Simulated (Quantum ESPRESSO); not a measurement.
# GaN (F-43m): third-order response, part 2 of 3

Aim: Raman and infrared lines of GaN (F-43m).

Quantum ESPRESSO 8.0 development, patched; DFT LDA, scalar-relativistic, plane waves, PseudoDojo norm-conserving pseudopotentials.

So far. Step 2 (A first look): A gap of 1.8 eV opens on this mesh, so the crystal is taken as an insulator; the start stands at -6.7 GPa. Step 4 (Self-consistent run for the response): The cell stands at 0.008 GPa, close enough for phonons. The relaxed cell has a = 4.453 Å (conventional setting).

**5. Zone-centre response**

At q = 0 one unit cell holds all displacements; symmetry groups them into irreducible representations that are solved one by one. The response to a field gives ε∞ and the Born charges, which polar modes need. Third-order response adds the Raman tensors.

Input file ph.in:

```
phonons
&inputph
   prefix = 'x'
   outdir = './tmp'
   fildyn = 'g.dyn'
   tr2_ph = 1.0d-18
   epsil = .true.
   lraman = .true.
   elop = .true.
/
0.000000000000 0.000000000000 0.000000000000
```

On the command line:

```console
$ OMP_NUM_THREADS=1 mpirun -n 4 ph.x -nk 4 -in ph.in > ph.out
```

The program printed:

```text
[banners, grids, parts of the stress and lines that vanish by symmetry left out]
[banner, memory and clock lines left out]
Program PHONON v.8.0dev

     Dynamical matrices for q-points given in input
     (   1q-points):
       N         xq(1)         xq(2)         xq(3)
       1   0.000000000   0.000000000   0.000000000

     ./tmp/x.save/

     IMPORTANT: XC functional enforced from input :
     Exchange-correlation= PW
                           (   1   4   0   0   0   0   0)
     Any further DFT definition will be discarded
     Please, verify this is what you really want

     G-vector sticks info

     Reading collected, re-writing distributed wavefunctions in ./tmp/

     Number and degeneracy of irreps per q-point
       N         xq(1)         xq(2)         xq(3)   N irreps
       1   0.000000000   0.000000000   0.000000000       2
        3   3

     Calculation of q =    0.0000000   0.0000000   0.0000000

     phonons

     bravais-lattice index     =            0
     lattice parameter (alat)  =       5.9502  a.u.
     unit-cell volume          =     148.9632 (a.u.)^3
     number of atoms/cell      =            2
     number of atomic types    =            2
     kinetic-energy cut-off    =      84.0000  Ry
     charge density cut-off    =     336.0000  Ry
     convergence threshold     =      1.0E-18
     beta                      =       0.7000
     number of iterations used =            4
     Exchange-correlation= PW
                           (   1   4   0   0   0   0   0)

     celldm(1)=    5.95020  celldm(2)=    0.00000  celldm(3)=    0.00000
     celldm(4)=    0.00000  celldm(5)=    0.00000  celldm(6)=    0.00000

     crystal axes: (cart. coord. in units of alat)
               a(1) = ( -0.7071  0.0000  0.7071 )
               a(2) = (  0.0000  0.7071  0.7071 )
               a(3) = ( -0.7071  0.7071  0.0000 )

     reciprocal axes: (cart. coord. in units 2 pi/alat)
               b(1) = ( -0.7071 -0.7071  0.7071 )
               b(2) = (  0.7071  0.7071  0.7071 )
               b(3) = ( -0.7071  0.7071 -0.7071 )

     Atoms inside the unit cell:

     Cartesian axes

     site n.  atom      mass           positions (alat units)
        1  Ga     69.7230   tau(    1) = (    0.00000    0.00000    0.00000  )
        2  N      14.0070   tau(    2) = (   -1.06066    1.06066    1.06066  )

     Computing dynamical matrix for
                    q = (   0.0000000   0.0000000   0.0000000 )

     25 Sym.Ops. (with q -> -q+G )

     G cutoff =  301.3298  (  15473 G-vectors)     FFT grid: ( 36, 36, 36)
     number of k points=    72
                       cart. coord. in units 2pi/alat
        k(    1) = (   0.0000000   0.0000000   0.0000000), wk =   0.0011574
        k(    2) = (  -0.0589256   0.0589256  -0.0589256), wk =   0.0092593
        k(    3) = (  -0.1178511   0.1178511  -0.1178511), wk =   0.0092593
        [... further k-points left out ...]

     PseudoPot. # 1 for Ga read from file:
     ./pseudo/Ga.upf
     Pseudo is Norm-conserving + core correction, Zval = 13.0

     PseudoPot. # 2 for N  read from file:
     ./pseudo/N.upf
     Pseudo is Norm-conserving + core correction, Zval =  5.0

     Mode symmetry, T_d (-43m)  point group:

     Electric field:
     Dielectric constant
     Born effective charges as d Force / d E
     Raman tensor
     Electro-optic tensor

     Atomic displacements:
     There are    2 irreducible representations

     Representation     1      3 modes -  To be done

     Representation     2      3 modes -  To be done

     Alpha used in Ewald sum =   2.8000

     Electric Fields Calculation

     The passes end when |ddv_scf|^2 is under  1.2E-19 (on this mesh; tr2_ph alone asks  1.0E-18)

      iter #   1   av.it.:   8.7
      thresh= 1.000E-02 alpha_mix =  0.700 |ddv_scf|^2 =  5.248E-08

      [... iterations left out ...]
      iter #   8   av.it.:  16.3
      thresh= 4.453E-10 alpha_mix =  0.700 |ddv_scf|^2 =  7.147E-20

     End of electric fields calculation

          Dielectric constant in cartesian axis

          (       5.775069787       0.000000000       0.000000000 )
          (      -0.000000000       5.775069787      -0.000000000 )
          (       0.000000000      -0.000000000       5.775069787 )

          Effective charges (d Force / dE) in cartesian axis without acoustic sum rule applied (asr)

           atom    1  Ga    Mean Z*:        2.64535
      Ex  (        2.64535        0.00000        0.00000 )
      Ey  (        0.00000        2.64535       -0.00000 )
      Ez  (        0.00000       -0.00000        2.64535 )
           atom    2  N     Mean Z*:       -2.64631
      Ex  (       -2.64631       -0.00000        0.00000 )
      Ey  (        0.00000       -2.64631       -0.00000 )
      Ez  (       -0.00000       -0.00000       -2.64631 )

          Effective charges Sum: Mean:       -0.00096
             -0.00096        0.00000        0.00000
              0.00000       -0.00096       -0.00000
              0.00000       -0.00000       -0.00096

          Effective charges (d Force / dE) in cartesian axis with asr applied:
           atom    1  Ga    Mean Z*:        2.64583
      E*x (        2.64583        0.00000        0.00000 )
      E*y (        0.00000        2.64583       -0.00000 )
      E*z (        0.00000        0.00000        2.64583 )
           atom    2  N     Mean Z*:       -2.64583
      E*x (       -2.64583       -0.00000       -0.00000 )
      E*y (       -0.00000       -2.64583        0.00000 )
      E*z (       -0.00000       -0.00000       -2.64583 )

     Calling punch_plot_e
     Writing on file  drho

     Computing Pc [DH,Drho] |psi>

     Derivative coefficient:  0.001000    Threshold: 1.00E-12
     Non-scf  u_k: avg # of iterations = 24.4
     Non-scf Du_k: avg # of iterations = 40.7

          Dielectric constant from finite-differences

          (       5.774974219      -0.000000000      -0.000000000 )
          (      -0.000000000       5.774974219       0.000000000 )
          (       0.000000000       0.000000000       5.774974219 )

              Electro-optic tensor is defined as
            the derivative of the dielectric tensor
              with respect to one electric field
                 units are Rydberg a.u.

            to obtain the static chi^2 multiply by 1/2

            to convert to pm/Volt multiply per 2.7502

          Electro-optic tensor in cartesian axis:

          (      -0.000000000      -0.000000000      -0.000000000 )
          (      -0.000000000      -0.000000000       6.638136394 )
          (      -0.000000000       6.638136394      -0.000000000 )

          (       0.000000000      -0.000000000       6.638136394 )
          (      -0.000000000      -0.000000000       0.000000000 )
          (       6.638136394       0.000000000       0.000000000 )

          (      -0.000000000       6.638136394      -0.000000000 )
          (       6.638136394       0.000000000      -0.000000000 )
          (      -0.000000000      -0.000000000       0.000000000 )

          Electro-optic tensor: contribution #   1

          (       0.000000000       0.000000000      -0.000000000 )
          (       0.000000000       0.000000000       6.563890485 )
          (       0.000000000       6.563890485       0.000000000 )

          (      -0.000000000       0.000000000       6.563890485 )
          (       0.000000000       0.000000000      -0.000000000 )
          (       6.563890485      -0.000000000      -0.000000000 )

          (       0.000000000       6.563890485      -0.000000000 )
          (       6.563890485      -0.000000000       0.000000000 )
          (      -0.000000000       0.000000000      -0.000000000 )

          Electro-optic tensor: contribution #   2

          (       0.000000000      -0.000000000       0.000000000 )
          (      -0.000000000       0.000000000       0.074245908 )
          (      -0.000000000       0.074245908      -0.000000000 )

          (      -0.000000000      -0.000000000       0.074245908 )
          (       0.000000000       0.000000000       0.000000000 )
          (       0.074245908      -0.000000000       0.000000000 )

          (       0.000000000       0.074245908       0.000000000 )
          (       0.074245908       0.000000000      -0.000000000 )
          (       0.000000000       0.000000000      -0.000000000 )

     Computing Second order response

      iter #   1   av.it.:  12.5
      thresh= 1.000E-02 alpha_mix =  0.700 |ddv_scf|^2 =  2.595E-07

      [... iterations left out ...]
      iter #  12   av.it.:  17.4
      thresh= 3.209E-11 alpha_mix =  0.700 |ddv_scf|^2 =  1.558E-20

          Raman tensor (au^-1) in cartesian axis

           atom      1
          (      -0.000000000      -0.000000000      -0.000000000 )
          (       0.000000000      -0.000000000      -0.614700390 )
          (      -0.000000000      -0.614700390      -0.000000000 )

          (      -0.000000000      -0.000000000      -0.614700390 )
          (      -0.000000000      -0.000000000       0.000000000 )
          (      -0.614700390       0.000000000      -0.000000000 )

          (       0.000000000      -0.614700390       0.000000000 )
          (      -0.614700390       0.000000000      -0.000000000 )
          (      -0.000000000      -0.000000000       0.000000000 )

           atom      2
          (      -0.000000000      -0.000000000       0.000000000 )
          (       0.000000000      -0.000000000       0.614827349 )
          (      -0.000000000       0.614827349      -0.000000000 )

          (      -0.000000000       0.000000000       0.614827349 )
          (       0.000000000       0.000000000       0.000000000 )
          (       0.614827349       0.000000000      -0.000000000 )

          (       0.000000000       0.614827349       0.000000000 )
          (       0.614827349      -0.000000000       0.000000000 )
          (       0.000000000      -0.000000000       0.000000000 )

     Raman tensor (A^2)

     atom #    1    pol.  1
     -0.639511291667E-15     -0.101890677573E-14     -0.867052692004E-16
      0.270973943356E-15     -0.156085466244E-14     -0.204049138492E+01
     -0.100804863998E-14     -0.204049138492E+01     -0.100804863998E-14
     atom #    1    pol.  2
     -0.466100753266E-15     -0.119231731413E-14     -0.204049138492E+01
     -0.867052692004E-16     -0.230878749482E-14      0.175598147235E-14
[...]
atom #    1    pol.  3
[...]
atom #    2    pol.  1
[...]
atom #    2    pol.  2
[...]
atom #    2    pol.  3
[...]
0.880625361698E-16     -0.880625361698E-16      0.880625361698E-16

     Representation #   1 modes #   1   2   3

     Self-consistent Calculation

     The passes end when |ddv_scf|^2 is under  1.2E-19 (on this mesh; tr2_ph alone asks  1.0E-18)

      iter #   1   av.it.:   9.0
      thresh= 1.000E-02 alpha_mix =  0.700 |ddv_scf|^2 =  5.380E-07

      [... iterations left out ...]
      iter #   8   av.it.:  16.3
      thresh= 3.970E-10 alpha_mix =  0.700 |ddv_scf|^2 =  7.027E-20

     End of self-consistent calculation

     Convergence has been achieved

     Representation #   2 modes #   4   5   6

     Self-consistent Calculation

     The passes end when |ddv_scf|^2 is under  1.2E-19 (on this mesh; tr2_ph alone asks  1.0E-18)

      iter #   1   av.it.:  11.1
      thresh= 1.000E-02 alpha_mix =  0.700 |ddv_scf|^2 =  6.877E-06

      [... iterations left out ...]
      iter #   9   av.it.:  15.9
      thresh= 4.979E-11 alpha_mix =  0.700 |ddv_scf|^2 =  6.506E-21

     End of self-consistent calculation

     Convergence has been achieved

     Number of q in the star =    1
     List of q in the star:
          1   0.000000000   0.000000000   0.000000000

          Dielectric constant in cartesian axis

          (       5.775069787       0.000000000       0.000000000 )
          (      -0.000000000       5.775069787      -0.000000000 )
          (       0.000000000      -0.000000000       5.775069787 )

          Effective charges (d Force / dE) in cartesian axis without acoustic sum rule applied (asr)

           atom    1  Ga    Mean Z*:        2.64535
      Ex  (        2.64535        0.00000        0.00000 )
      Ey  (        0.00000        2.64535       -0.00000 )
      Ez  (        0.00000       -0.00000        2.64535 )
           atom    2  N     Mean Z*:       -2.64631
      Ex  (       -2.64631       -0.00000        0.00000 )
      Ey  (        0.00000       -2.64631       -0.00000 )
      Ez  (       -0.00000       -0.00000       -2.64631 )

          Effective charges Sum: Mean:       -0.00096
             -0.00096        0.00000        0.00000
              0.00000       -0.00096       -0.00000
              0.00000       -0.00000       -0.00096

          Effective charges (d Force / dE) in cartesian axis with asr applied:
           atom    1  Ga    Mean Z*:        2.64583
      E*x (        2.64583        0.00000        0.00000 )
      E*y (        0.00000        2.64583       -0.00000 )
      E*z (        0.00000        0.00000        2.64583 )
           atom    2  N     Mean Z*:       -2.64583
      E*x (       -2.64583       -0.00000       -0.00000 )
      E*y (       -0.00000       -2.64583        0.00000 )
      E*z (       -0.00000       -0.00000       -2.64583 )

     Diagonalizing the dynamical matrix

     q = (    0.000000000   0.000000000   0.000000000 )

 **************************************************************************
     freq (    1) =      -0.118947 [THz] =      -3.967645 [cm-1]
     freq (    2) =      -0.118947 [THz] =      -3.967645 [cm-1]
     freq (    3) =      -0.118947 [THz] =      -3.967645 [cm-1]
     freq (    4) =      16.604521 [THz] =     553.867203 [cm-1]
     freq (    5) =      16.604521 [THz] =     553.867203 [cm-1]
     freq (    6) =      16.604521 [THz] =     553.867203 [cm-1]
 **************************************************************************

     Mode symmetry, T_d (-43m)  point group:

     freq (   1-   3) =         -4.0  [cm-1]   --> T_2  G_15 P_4   I+R
     freq (   4-   6) =        553.9  [cm-1]   --> T_2  G_15 P_4   I+R
```

The job ended after 9.5 min (4 MPI ranks of Intel Xeon at 2.70GHz, shared host; 38 min of CPU time).

Numbers from this step:

| Item | Value |
| --- | --- |
| miss of the charge sum rule | 9.60e-4 e |
| largest acoustic frequency at the zone centre before the sum rule | -3.97 cm⁻¹ |
| highest optical zone-centre mode (no LO-TO term) | 553.9 cm⁻¹ |
| lowest optical zone-centre mode | 553.9 cm⁻¹ |
| mean high-frequency dielectric constant | 5.775 |
| largest Born charge in size (third of the trace) | 2.646 e |

Born charge (rows field, columns displacement), before the sum rule (e), principal values of the symmetric part by kind of site:

```tsv
atom	atoms with these values	low	middle	high	mean
Ga1	1	2.65	2.65	2.65	2.65
N2	1	-2.65	-2.65	-2.65	-2.65
```

In full for N2:

```
-2.65  0.00  0.00
 0.00 -2.65  0.00
 0.00  0.00 -2.65
```

High-frequency dielectric tensor:

```
5.78 0.00 0.00
0.00 5.78 0.00
0.00 0.00 5.78
```

The acoustic modes at Γ come out as far as 4.0 cm⁻¹ from zero, where they should vanish, a small numerical error; the Born charges miss their sum rule by 9.6e-4 e, which is good.

**6. Zone-centre analysis**

A rigid shift of the crystal must cost nothing, but grids and finite bases break this; the acoustic sum rule is imposed before the matrix is diagonalised again. With Born charges the intensities follow, and the static dielectric tensor.

Input file dynmat.in:

```
&input
   fildyn = 'g.dyn'
   asr = 'simple'
   fileig = 'dynmat.eig'
   lperm = .true.
/
```

On the command line:

```console
$ dynmat.x -in dynmat.in > dynmat.out
```

The program printed:

```text
[banner, memory and clock lines left out]
Program DYNMAT v.8.0dev

     Reading Dynamical Matrix from file g.dyn
     ...Force constants read
     ...epsilon and Z* read
     ...Raman cross sections read
     A direction for q was not specified:TO-LO splitting will be absent

     Polarizability (A^3 units)
     multiply by 0.385849 for Clausius-Mossotti correction (not under assume_isolated = 'mt')
         8.387879   -0.000000    0.000000
         0.000000    8.387879   -0.000000
         0.000000   -0.000000    8.387879

     IR activities are in (D/A)^2/amu units
     Raman activities are in A^4/amu units
     multiply Raman by 0.022165 for Clausius-Mossotti correction (not under assume_isolated = 'mt')

# mode   [cm-1]    [THz]      IR          Raman   depol.fact
    1     -0.00   -0.0000    0.0000         0.0000    0.7500
    2     -0.00   -0.0000    0.0000         0.0000    0.7500
    3     -0.00   -0.0000    0.0000         0.0000    0.7500
    4    553.86   16.6044   13.8469         7.4989    0.7500
    5    553.86   16.6044   13.8469         7.4989    0.7500
    6    553.86   16.6044   13.8469         7.4989    0.7500

Electronic dielectric permittivity tensor (relative, adimensional)
         5.775070   -0.000000    0.000000
         0.000000    5.775070   -0.000000
         0.000000   -0.000000    5.775070

 ... with zone-center polar mode contributions
        10.136370    0.000000   -0.000000
         0.000000   10.136370   -0.000000
        -0.000000   -0.000000   10.136370
```

Run time: 0.67 s. Hardware: 1 thread.

Read from the output:

```
mean static dielectric constant : 10.14
```

Unit eigenvectors of the mass-weighted matrix after the sum rule; no LO-TO term. Modes at Γ, with each element's share of the kinetic energy:

```tsv
mode	frequency (cm⁻¹)	symmetry	Ga %	N %
1	0.0	acoustic	83	17
2	0.0	acoustic	83	17
3	0.0	acoustic	83	17
4	553.9	T2	17	83
5	553.9	T2	17	83
6	553.9	T2	17	83
```

Displacements in mode 4 (553.9 cm⁻¹), the largest set to 1:
```
Ga1 -0.20 -0.20  0.00
N2   1.00  1.00  0.00
```

Degenerate modes summed, no LO-TO term. Lines of the infrared spectrum (strongest = 100):

```tsv
position (cm⁻¹)	lines merged	label	IR intensity, relative
554	3	T2	100
```

Degenerate modes summed. Raman lines, with heights relative to the strongest:

```tsv
position (cm⁻¹)	lines merged	label	Raman activity, relative
554	3	T2	100
```

Static dielectric tensor (ions relaxed, fixed cell):

```
10.14  0.00  0.00
 0.00 10.14  0.00
 0.00  0.00 10.14
```

The rule moves no optical mode by more than 0.1 cm⁻¹.

(Continued in part 3 of 3.)

[Host names and launcher messages were left out of these logs when they were recorded.]

[Logs are printed without paths, hosts, clocks, repeated set-up lines and the standing remarks that a program may print on its own settings, such as how far it seeks lower states.]

[Hosts, paths, dates, database ids (printed as entryN), source tags and the programs' standing remarks are cut or masked in the printed files.]
